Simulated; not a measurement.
# Stack of 1T-MgBr2 under 1T-PtTe2, upper layer turned by 180° in a perpendicular field, part 2 of 2

What dipole does a perpendicular field induce in the stack of 1T-MgBr2 under 1T-PtTe2, upper layer turned by 180°, and does the gap follow? A positive field points along +c.

Plane-wave DFT, PBE-D3(BJ), built-in PAW.

So far. Step 2 (Relaxing the slab): The lattice constant a goes from 3.950 to 3.927 Å.

## (3) Atoms held, field 0, start network

A sawtooth potential applies the field, turning back in the middle of the vacuum. With the dipole correction the typed value is the field outside the slab. The induced dipole is small, so the SCF threshold is tight.

The cell differs from the one that the last finished run ended in (c 47.375 → 27.081 Å).

input.yaml

```yaml
crystal:
  lattice:
    - [3.9269121551, 0.0, 0.0]
    - [-1.9634560775, 3.4008056847, 0.0]
    - [0.0, 0.0, 27.0811749449]
  atoms:
    - { symbol: Br, position: [0.6666666667, 0.3333333333, 0.3323341775] }
    - { symbol: Mg, position: [0.0, 0.0, 0.38691814] }
    - { symbol: Br, position: [0.3333333333, 0.6666666667, 0.4413085248] }
    - { symbol: Te, position: [0.6666666667, 0.3333333333, 0.5620213004] }
    - { symbol: Pt, position: [0.3333333333, 0.6666666667, 0.6147260328] }
    - { symbol: Te, position: [0.0, 0.0, 0.6676658225] }
kpoints:
  mp_grid: { grid: [12, 12, 1] }
  band_path:
    path: [[0, 0, 0], [0.5, 0, 0], [0.33333333, 0.33333333, 0], [0, 0, 0]]
    npoints: 16
hamiltonian:
  xc: pbe
  dispersion: d3bj
scf:
  occupations: { method: fermi_dirac, width: 0.02585 }
  convergence: { dr2_threshold: 1.0e-10 }
efield:
  axis: 3
  dipole_correction: true
  ramp_position: 0.97
  ramp_width: 0.06
  amplitude: 0
output:
  dos: { projected: true, e_range: [-6, 5] }
  write_potential: true
  write_density: true
  volumetric_format: npy
  elf: true
```

The run is started by

```sh
> dft run input.yaml --threads 4 --pin off --max-ram 8192MiB --backend cpu --events-out ev --progress --plain --runs-dir out
```

Numbers of over 12 decimals in the logs are rounded to 6 here.

The log of the run:

```text
[...]
Crystal: 6 atoms, lattice volume = 361.660 Å³
Basis set: ecut = 420 eV, 7183 PW (Γ)
Bands: 45, of which v1, the nominal top of the filled ones, is band 37 counted from 1 (36 counted from 0)
Symmetry: 6 space group operations
[...]
k-points: 19 of 144 (time reversal used)
[...]
SCF iter   1: F=—  HF=-33980.504250 eV  |F-HF|=—  |Δ(HF+E_count)|=         —  Δρ=1.99e-3  dr2=2.73e-2  ethr=1.77e-3  p=0.014 e·Å  D=6.83e-3 V/Å  ΔV_dip=-0.18 eV  dr2_dipole=5.90e-3  V_vac-E_F(+/−)=4.33/4.51 eV  ⟨swp⟩=13.0  Hψ=4599  notcnv=0  defer=6
efield: sawtooth ramp at fractional position 0.9700 (set: `efield.ramp_position`, or a place that a band, a saddle search or an elastic batch's reference lends), width 0.0600; the density the first Hamiltonian is built on has a dipole p = 0.014 e·Å; the dipole correction subtracts the counter field D = 6.83e-3 V/Å, which shifts the + side's vacuum level by -0.18 eV against the − side's; the planar-averaged density in the ramp window peaks in size at 8.2e-6 e/Å³
[...]
SCF iter   2: F=—  HF=-33980.507410 eV  |F-HF|=—  |Δ(HF+E_count)|=   3.16e-3  Δρ=1.41e-3  dr2=5.45e-2  ethr=3.68e-5  p=-0.016 e·Å  D=-8.20e-3 V/Å  ΔV_dip=0.22 eV  dr2_dipole=7.64e-3  V_vac-E_F(+/−)=4.45/4.23 eV  ⟨swp⟩=3.8  Hψ=1724  notcnv=0  defer=50
[...]
SCF iter  13: F=-33980.502897 eV  HF=-33980.502897 eV  |F-HF|=4.37e-11  |Δ(HF+E_count)|=  6.55e-11  Δρ=3.50e-8  dr2=1.05e-11  ethr=1.00e-12  p=-0.011 e·Å  D=-5.43e-3 V/Å  ΔV_dip=0.15 eV  dr2_dipole=1.13e-13  V_vac-E_F(+/−)=4.32/4.17 eV  ⟨swp⟩=2.0  Hψ=1265  notcnv=0
SCF 1 converged in 13 iterations: F = -33980.502897 eV  dr2 = 1.05e-11
[...]
NSCF: frozen V_eff on 49 k-points
efield: sawtooth ramp at fractional position 0.9700 (kept from the solve that this one continues, or follows in the run), width 0.0600; the density the first Hamiltonian is built on has a dipole p = -0.011 e·Å; the dipole correction subtracts the counter field D = -5.43e-3 V/Å, which shifts the + side's vacuum level by +0.15 eV against the − side's; the planar-averaged density in the ramp window peaks in size at 6.2e-7 e/Å³
[...]
SCF converged after 13 iterations
Free energy (F): -33980.502897 eV
[...]
Internal energy: -33980.502895 eV  (E = F + TS)
E sigma→0 (E₀):  -33980.502896 eV
Entropy (-TS):   -0.000002 eV (-0.000 meV/atom)
Fermi energy:    1.614678 eV
Dipole field:    D = -0.005428 V/Å  (p = -0.010849 e·Å, saw-weighted, corrected)
Work function:   Φ+ = 4.3186 eV   Φ− = 4.1716 eV
Levels:          The Fermi level and band energies are counted from a zero that moves with the ramp; work functions are not
[...]
--- Band table (eV; the first three rows and the last of 19) ---
  k-point 0: bands = [... 33 lower, -0.7865, 0.5202, 1.3695, 1.3695, 3.2101, 3.7082, 3.7082, 4.2980, ... 4 higher]
  k-point 1: bands = [... 33 lower, -0.9107, 0.6338, 1.0969, 1.3084, 3.1258, 3.4729, 3.5791, 4.5612, ... 4 higher]
  k-point 2: bands = [... 33 lower, -1.2593, 0.5542, 0.8723, 1.0768, 2.2746, 3.3668, 3.9907, 5.0747, ... 4 higher]
  k-point 18: bands = [... 33 lower, -1.9161, -1.3722, -0.4409, -0.4333, 2.2151, 2.2310, 4.7110, 5.5053, ... 4 higher]
```

Elapsed: 33 s, on 4 threads of Intel Xeon at 2.50GHz (Skylake/Cascade Lake), shared host; peak memory 1 GiB; 2.1 min of CPU time.

In the SCF lines HF is the Harris–Foulkes energy and dr2 the Hartree energy of the density residual, in eV; the loop may stop once dr2 is under the threshold and the program's other checks hold. Hψ counts applications of the Hamiltonian.

This step gave:

| Item | Value |
| --- | --- |
| dipole along the normal | -0.01085 e·Å |
| gap along the path | 0.5127 eV |
| smallest direct gap along the path | 1.156 eV |
| step between the vacuum levels | 0.1470 eV |
| ionisation energy, upper face | 4.564 eV |
| electron affinity, upper face | 4.051 eV |
| ionisation energy, lower face | 4.417 eV |
| gap, the smaller of path and mesh | 0.5127 eV |

Running mean over a fixed 2.7 Å (it still follows the layers) of the planar mean; the ramp of the sawtooth is left out. Table of electron's electrostatic potential energy less the Fermi level by z:

z (Å), electron's electrostatic potential energy less the Fermi level (eV) and a bar from the least value:
```
      3.5       4.17 ##############################
      4.0       4.17 ##############################
      4.5       4.17 ##############################
      5.0       4.17 ##############################
      5.5       4.17 ##############################
      6.0       4.15 ##############################
      6.5       4.05 #############################
      7.0       3.54 ############################
      7.5       1.72 #######################
      8.0      -0.81 ################
      8.5      -2.66 ############
      9.0      -4.42 #######
      9.5      -6.29 ##
     10.0      -6.63 #
     10.5      -6.46 ##
     11.0      -6.68 #
     11.5      -6.21 ##
     12.0      -4.30 #######
     12.5      -2.70 ###########
     13.0      -1.23 ###############
     13.5       0.17 ###################
     14.0       1.02 #####################
     14.5       0.10 ###################
     15.0      -2.17 #############
     15.5      -4.80 ######
     16.0      -6.42 ##
     16.5      -7.05 
     17.0      -6.86 #
     17.5      -5.92 ###
     18.0      -3.73 #########
     18.5      -1.08 ################
     19.0       0.93 #####################
     19.5       1.93 ########################
     20.0       2.97 ##########################
     20.5       3.93 #############################
     21.0       4.22 ##############################
     21.5       4.29 ##############################
     22.0       4.31 ##############################
     22.5       4.32 ##############################
     23.0       4.32 ##############################
     23.5       4.32 ##############################
```

The density of states has structure finer than the step of the table below, so its rows give means over 0.2 eV, whole bins alone (the curve runs from -6 to 2.24 eV). Peaks (eV: height): -5.34: 14.0, -4.48: 16.1, -4.24: 16.9, -3.74: 15.6, -3.68: 14.0, -3.52: 18.9, -3.27: 25.8.

Density of states against energy, zero at the Fermi level of the run, which the smearing sets inside the gap; means over each step:

energy (eV), density of states (states/eV a cell) and a bar:
```
     -5.8        3.7 ##########
     -5.6        7.5 ####################
     -5.4       10.2 ###########################
     -5.2        5.4 ##############
     -5.0        6.8 ##################
     -4.8        4.9 #############
     -4.6        6.4 #################
     -4.4        7.8 #####################
     -4.2       10.0 ##########################
     -4.0        7.5 ####################
     -3.8       10.6 ############################
     -3.6       11.4 ##############################
     -3.4        5.5 ##############
     -3.2        7.3 ###################
     -3.0        3.0 ########
     -2.8        1.5 ####
     -2.6        1.2 ###
     -2.4        1.0 ###
     -2.2        4.6 ############
     -2.0        3.2 ########
     -1.8        2.9 ########
     -1.6        2.4 ######
     -1.4        2.1 ######
     -1.2        2.0 #####
     -1.0        2.9 ########
     -0.8        1.8 #####
     -0.6        1.4 ####
     -0.4        0.7 ##
     -0.2        0.2 
      0.0        0.0 
      0.2        0.0 
      0.4        1.8 #####
      0.6        3.5 #########
      0.8        2.1 #####
      1.0        2.0 #####
      1.2        4.1 ###########
      1.4        3.2 ########
      1.6        2.5 #######
      1.8        0.6 ##
      2.0        0.6 ##
```

Projected DOS per atom over height of the atomic layer and energy from the Fermi level. Layers: Br Mg Br Te Pt Te from below.

Ten even steps from '_' (0.0 states/eV) to '@' (4.0 states/eV), each cell a mean:
```
____________
______..__..
______--::--
______......
______::..::
____________
____________
______..__..
______::__::
______......
______::..::
______--::--
______......
______......
______..@@..
@@__%%__--__
++__++__##__
++__++..**::
--__==..--..
::__..::++..
::__----@@--
--__==..::__
```
Columns: height of the atomic layer (Å) from 9 to 18.1 (not evenly spaced); rows upwards: energy from the Fermi level (eV) from -5.96 to 2.23.

Electronic bands along the path, in eV, zero at the Fermi level of the run, which the smearing sets inside the gap:

| point | band 34 | band 35 | band 36 | band 37 | band 38 | band 39 | band 40 | band 41 |
| --- | --- | --- | --- | --- | --- | --- | --- | --- |
| Γ | -2.40 | -1.09 | -0.25 | -0.25 | 1.60 | 2.09 | 2.09 | 2.68 |
| halfway | -3.18 | -1.61 | -1.00 | -0.97 | 0.50 | 1.66 | 2.65 | 3.53 |
| M | -3.32 | -3.04 | -2.32 | -2.20 | 1.27 | 1.71 | 2.16 | 2.76 |
| halfway | -3.39 | -3.22 | -2.07 | -1.99 | 0.73 | 1.14 | 2.74 | 3.53 |
| K | -3.53 | -2.99 | -2.06 | -2.05 | 0.60 | 0.62 | 3.10 | 3.89 |
| halfway | -3.27 | -1.74 | -1.69 | -0.79 | 0.59 | 1.06 | 2.97 | 4.09 |
| Γ | -2.40 | -1.09 | -0.25 | -0.25 | 1.60 | 2.09 | 2.09 | 2.68 |

ELF in the ca plane at fractional y = 0.000, with atoms of Mg and Te within 0.2 Å of it. It is the smooth field of the valence electrons, not physical close to the nuclei.

Values, 6 rows by 16 columns, each cell a mean:
```
0.00 0.00 0.03 0.11 0.21 0.22 0.11 0.03 0.03 0.07 0.09 0.37 0.18 0.58 0.72 0.20
0.00 0.03 0.28 0.55 0.24 0.22 0.54 0.18 0.16 0.42 0.32 0.36 0.51 0.63 0.41 0.06
0.00 0.11 0.56 0.76 0.41 0.38 0.76 0.36 0.31 0.60 0.49 0.30 0.28 0.15 0.04 0.01
0.00 0.09 0.50 0.74 0.39 0.37 0.73 0.33 0.28 0.58 0.47 0.30 0.37 0.29 0.10 0.01
0.00 0.02 0.17 0.40 0.17 0.16 0.40 0.12 0.11 0.29 0.24 0.38 0.46 0.66 0.54 0.10
0.00 0.00 0.01 0.06 0.24 0.25 0.06 0.01 0.02 0.04 0.06 0.35 0.11 0.53 0.74 0.22
```
Columns run along c (16.0 Å, from fractional 0.21 to 0.80 of the cell), rows up along a (3.9 Å). Atoms in or near the plane, at fractional coordinates: Mg at (0.39, 0.00), Te at (0.67, 0.00).

Valence density in the ca plane at fractional y = 0.000, with atoms of Mg and Te within 0.2 Å of it. It is the smooth field of the valence electrons, not physical close to the nuclei.

Ten steps, logarithmic in the rise over the least value, from '0' (0 e/Å³) to '9' (26 e/Å³), each cell a mean:
```
00000000000000000000002686200000000000000124
00000000000000000000000232000000000000000112
00000000000000000000110000011000000001111111
00000000000000000001111000111100000111111111
00000000000000000011111000111110000112222211
00000000000000000001111000111110000112222211
00000000000000000001111000111100000011111111
00000000000000000000000010000000000000001112
00000000000000000000001464100000000000000123
00000000000000000000003898200000000000000125
```
Columns run along c (16.0 Å, from fractional 0.06 to 0.66 of the cell), rows up along a (3.9 Å). Atoms in or near the plane, at fractional coordinates: Mg at (0.39, 0.00).

Electrostatic potential energy in the ca plane at fractional y = 0.000, with atoms of Mg and Te within 0.2 Å of it. With pseudopotentials it is smooth inside the atoms' cores, unlike the true potential.

Ten even steps from '0' (-18 eV) to '9' (6 eV), each cell a mean:
```
99999999999999999999862000268999999999999723
99999999999999999999875202578999999999999850
99999999999999999999887656788899999888888876
99999999999999999998788888887899999876677778
99999999999999999987778888877789998754566678
99999999999999999988778888877789998765666678
99999999999999999998888777788899999877777777
99999999999999999999876434678999999988888873
99999999999999999999863000368999999999999841
99999999999999999999861000168999999999999715
```
Columns run along c (16.0 Å, from fractional 0.06 to 0.66 of the cell; values clipped at the 3rd and 97th percentile), rows up along a (3.9 Å). Atoms in or near the plane, at fractional coordinates: Mg at (0.39, 0.00).

The gap is 0.51 eV, with the valence edge 4.56 eV and the conduction edge 4.05 eV under the upper vacuum level. Spin-orbit coupling, left out in this run, matters for the bands of elements this heavy.

## (4) Single point, field 0.1 V/Å

input.yaml, as its differences from that of step 3:

```diff
@@ -26,7 +26,6 @@
   dipole_correction: true
-  ramp_position: 0.97
-  ramp_width: 0.06
-  amplitude: 0
+  ramp_position: 0.966
+  ramp_width: 0.0746
+  amplitude: 0.1
 output:
-  dos: { projected: true, e_range: [-6, 5] }
   write_potential: true
@@ -34,2 +33 @@
   volumetric_format: npy
-  elf: true
```

The log of the run:

```text
[...]
Crystal: 6 atoms, lattice volume = 361.660 Å³
Basis set: ecut = 420 eV, 7183 PW (Γ)
Bands: 45, of which v1, the nominal top of the filled ones, is band 37 counted from 1 (36 counted from 0)
Symmetry: 6 space group operations
[...]
k-points: 19 of 144 (time reversal used)
[...]
k-point 0: bands = [... 33 lower, -0.7110, 0.5923, 1.4467, 1.4467, 3.1481, 3.7854, 3.7854, 4.2479, ... 4 higher]
  k-point 1: bands = [... 33 lower, -0.8358, 0.7091, 1.1723, 1.3856, 3.1962, 3.4155, 3.6563, 4.5091, ... 4 higher]
  k-point 2: bands = [... 33 lower, -1.1846, 0.6345, 0.9456, 1.1540, 2.3510, 3.4440, 3.9257, 5.0006, ... 4 higher]
  k-point 18: bands = [... 33 lower, -1.8398, -1.3047, -0.3604, -0.3601, 2.2895, 2.3102, 4.6607, 5.5715, ... 4 higher]
[key lines of the parts left out:]
SCF converged after 14 iterations
Free energy (F): -33980.505452 eV
Fermi energy:    1.691858 eV
Dipole field:    D = 0.030994 V/Å  (p = 0.061945 e·Å, saw-weighted, corrected)
```

Run time: 34 s. Hardware: 4 threads; peak memory 0.93 GiB; 2.1 min of CPU time.

The dipole is 0.0619 e·Å, 0.0728 e·Å from its value without field, and the gap 0.513 eV.

## (5) Single point, field -0.1 V/Å

input.yaml, as its differences from that of step 4:

```diff
@@ -28,3 +28,3 @@
   ramp_width: 0.0746
-  amplitude: 0.1
+  amplitude: -0.1
 output:
```

The log of the run:

```text
[...]
Crystal: 6 atoms, lattice volume = 361.660 Å³
Basis set: ecut = 420 eV, 7183 PW (Γ)
Bands: 45, of which v1, the nominal top of the filled ones, is band 37 counted from 1 (36 counted from 0)
Symmetry: 6 space group operations
[...]
k-points: 19 of 144 (time reversal used)
[...]
k-point 0: bands = [... 33 lower, -0.8640, 0.4461, 1.2899, 1.2899, 3.2668, 3.6287, 3.6287, 4.3471, ... 4 higher]
  k-point 1: bands = [... 33 lower, -0.9873, 0.5562, 1.0193, 1.2289, 3.0491, 3.4995, 3.5286, 4.6113, ... 4 higher]
  k-point 2: bands = [... 33 lower, -1.3354, 0.4710, 0.7972, 0.9973, 2.1958, 3.2872, 4.0500, 5.1350, ... 4 higher]
  k-point 18: bands = [... 33 lower, -1.9942, -1.4396, -0.5238, -0.5086, 2.1383, 2.1495, 4.7591, 5.4335, ... 4 higher]
[key lines of the parts left out:]
SCF converged after 13 iterations
Free energy (F): -33980.507623 eV
Fermi energy:    1.535170 eV
Dipole field:    D = -0.041863 V/Å  (p = -0.083670 e·Å, saw-weighted, corrected)
```

Wall time 34 s (4 threads); peak memory 0.93 GiB.

The dipole is -0.0837 e·Å, -0.0728 e·Å from its value without field, and the gap 0.513 eV.

## (6) Response, atoms held

This step: plane-wave DFT, PBE-D3(BJ), built-in PAW; response to a field along the normal, atoms held.

The dipoles give the slope, and the difference of two potentials shows where the field is screened.

Numbers from this step:

- equivalent conductor thickness p/(ε₀AE): 9.865 Å
- distance between the outer atoms: 9.081 Å

Dipole of the cell against applied field:

| applied field (V/Å) | dipole of the cell (e·Å) |
| --- | --- |
| -0.1000 | -0.0837 |
| 0.0000 | -0.0108 |
| 0.1000 | 0.0619 |

Local field over the applied field, running mean. From the potentials at -0.1 and 0.1 V/Å; running mean over 2.8 Å. The local field over applied field by z:

| z (Å) | local field over applied field |
| --- | --- |
| 5 | 0.997 |
| 6 | 0.970 |
| 7 | 0.818 |
| 8 | 0.525 |
| 9 | 0.291 |
| 10 | 0.222 |
| 11 | 0.220 |
| 12 | 0.258 |
| 13 | 0.327 |
| 14 | 0.309 |
| 15 | 0.151 |
| 16 | 0.0239 |
| 17 | 0.00898 |
| 18 | 0.0994 |
| 19 | 0.356 |
| 20 | 0.673 |
| 21 | 0.907 |
| 22 | 0.983 |

Electrons, planar mean, per unit field. Induced electron density against z:

| z (Å) | induced electron density (e/Å³ per V/Å) |
| --- | --- |
| 4.5 | 2.5e-6 |
| 5.0 | 8.9e-6 |
| 5.5 | 3.0e-5 |
| 6.0 | 1.0e-4 |
| 6.5 | 3.2e-4 |
| 7.0 | 9.1e-4 |
| 7.5 | 0.00220 |
| 8.0 | 0.00352 |
| 8.5 | 0.00205 |
| 9.0 | 6.8e-4 |
| 9.5 | -6.6e-4 |
| 10.0 | -0.00202 |
| 10.5 | 1.2e-4 |
| 11.0 | 0.00206 |
| 11.5 | 5.4e-4 |
| 12.0 | -6.5e-4 |
| 12.5 | -0.00185 |
| 13.0 | -0.00204 |
| 13.5 | 3.1e-4 |
| 14.0 | 0.00219 |
| 14.5 | 0.00175 |
| 15.0 | 0.00114 |
| 15.5 | 3.5e-4 |
| 16.0 | -5.9e-5 |
| 16.5 | 9.9e-5 |
| 17.0 | 9.9e-5 |
| 17.5 | -1.9e-4 |
| 18.0 | -7.1e-4 |
| 18.5 | -0.00110 |
| 19.0 | -0.00254 |
| 19.5 | -0.00305 |
| 20.0 | -0.00194 |
| 20.5 | -9.5e-4 |
| 21.0 | -4.2e-4 |
| 21.5 | -1.8e-4 |
| 22.0 | -7.0e-5 |
| 22.5 | -2.7e-5 |

The smaller of the gaps on the path and on the k-mesh, counted as 0 under 0.03 eV. The gap stays at 0.513 eV for applied field from -0.1 to 0.1 V/Å.

By hand: between -0.1 and 0.1 V/Å the dipole changes by 0.1456 e·Å, a slope of 0.7281 e·Å²/V. A perfect conductor of thickness t has p = ε₀AEt, so t = 180.95 × 0.7281 / 13.355 = 9.87 Å (e/ε₀ = 180.95 V·Å, A in Å²).

The induced dipole is that of a conductor 9.87 Å thick.

## (7) Results

```json
{
 "gap without field": "0.513 eV",
 "ionisation energy, upper face": "4.56 eV",
 "electron affinity, upper face": "4.05 eV",
 "step between the vacuum levels": "0.147 eV",
 "equivalent conductor thickness, atoms held": "9.87 Å"
}
```

The induced dipole equals that of a perfect conductor 9.87 Å thick, while the outer atoms lie 9.08 Å apart; an out-of-plane ε follows only once a thickness t is chosen, by 1 − 1/ε = 9.87 Å / t. The two faces differ: the vacuum level above lies 0.15 eV higher than the one below. The gap stays within 0.01 eV of 0.51 eV over the fields run, up to 0.1 V/Å in size. Semilocal functionals give gaps that are too small, and excitons are not included. Spin-orbit coupling is left out, which matters for the bands of elements this heavy.

[Logs are printed without paths, hosts, clocks, repeated set-up lines and the standing remarks that a program may print on its own settings, such as how far it seeks lower states.]

[Hosts, paths, dates, database ids (printed as entryN), source tags and the programs' standing remarks are cut or masked in the printed files.]

[Maps of the electrostatic potential energy from the program leave out the sawtooth potential of an applied field or a dipole correction, so their vacuum need not be flat; planar profiles and work functions include it.]
